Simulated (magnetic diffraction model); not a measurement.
**TmSbO3 below its ordering temperature**

Space group R3c (no. 161), a = 5.8900 Å, c = 14.8720 Å.

| site | atom | x | y | z |
| --- | --- | --- | --- | --- |
| 6a | Tm | 0 | 0 | 0.2786 |
| 6a | Sb | 1/3 | 2/3 | 0.1573 |
| 18b | O | 0.0391 | 0.6192 | 0.0556 |

This is a made-up structure (elements placed in a structure type, unrelaxed), so the numbers test the method and describe no known phase.

Only Tm is taken to order (form factors of Tm3+); orders and moment sizes are assumed, and not adapted to the symmetry. Radiation: neutrons of λ = 1.909 Å, 3° to 55°; isotropic B of 0.59 Å² (Tm), 0.48 Å² (Sb) and 0.87 Å² (O). The intensities are simulated: I ∝ L Σ (|F_N|² + |F_M⊥|²) for unpolarised neutrons, with F_M = 2.695 fm/μB × Σ f(s) S exp(2πi Q·r) exp(−B s²) at Q = H ± k (one set where k and −k are equivalent), only the part normal to Q counting and L = 1/(sin²θ cos θ). For collinear order S is the moment m, which repeats by lattice and centring translations R with the sign exp(−2πi k·R). Form factors are spin-only for 3d ions and dipole or tabulated for f ions, scattering lengths are Sears's of 1992, and absorption is left out. A label names one of the reflections at its angle. The strongest nuclear line in the range is 100, and lines under 0.2 are left out.

Above the ordering temperature:

| 2θ (°) | index | I |
| --- | --- | --- |
| 26.23 | (0 1 2) | 59.8 |
| 37.05 | (1 0 4) | 29.4 |
| 37.82 | (1 1 0) | 16.1 |
| 44.29 | (1 1 3) | 100.0 |
| 45.30 | (0 0 6) | 10.5 |
| 46.61 | (2 0 2) | 10.8 |
| 53.98 | (0 2 4) | 83.5 |

Below it (cell unchanged):

```csv
2θ (°),I
26.23,208.2
37.05,116.9
37.82,66.6
44.29,100.0
45.30,32.8
46.61,45.4
53.98,112.7
```

**Question.** Find the propagation vector, then choose among these models:
A. collinear moments along [100], 5.9 μB on Tm; signs + at (0, 0, 0.2786), + at (2/3, 1/3, 0.1120)
B. collinear moments along [001], 5.9 μB on Tm; signs + at (0, 0, 0.2786), + at (2/3, 1/3, 0.1120)
C. collinear moments along [100], 5.9 μB on Tm; signs + at (0, 0, 0.2786), − at (2/3, 1/3, 0.1120)
D. collinear moments along [001], 5.9 μB on Tm; signs + at (0, 0, 0.2786), − at (2/3, 1/3, 0.1120)

No line moves, and magnetic intensity falls on nuclear lines such as the one at 26.23°, so the magnetic cell equals the chemical primitive cell: k = 0.

Magnetic intensity, observed (below minus above) and for each model:

| 2θ (°) | index | observed | A | B | C | D |
| --- | --- | --- | --- | --- | --- | --- |
| 22.20 | (0 0 3) | <0.2 | <0.2 | <0.2 | 106.7 | <0.2 |
| 22.82 | (1 0 1) | <0.2 | <0.2 | <0.2 | 167.0 | 270.4 |
| 26.23 | (0 1 2) | 148.5 | 148.5 | 153.0 | <0.2 | <0.2 |
| 37.05 | (1 0 4) | 87.5 | 87.5 | 36.7 | <0.2 | <0.2 |
| 37.82 | (1 1 0) | 50.5 | 50.5 | 101.0 | <0.2 | <0.2 |
| 43.61 | (0 1 5) | <0.2 | <0.2 | <0.2 | 63.8 | 18.5 |
| 44.29 | (1 1 3) | <0.2 | <0.2 | <0.2 | 88.9 | 104.2 |
| 44.63 | (0 2 1) | <0.2 | <0.2 | <0.2 | 35.6 | 67.3 |

Model A matches.

The absence at (0 0 3) is telling: the sublattices cancel there.

The structure used: k = (0 0 0), collinear moments along [100], 5.9 μB on Tm; signs + at (0, 0, 0.2786), + at (2/3, 1/3, 0.1120).

[Logs are printed without paths, hosts, clocks, repeated set-up lines and the standing remarks that a program may print on its own settings, such as how far it seeks lower states.]
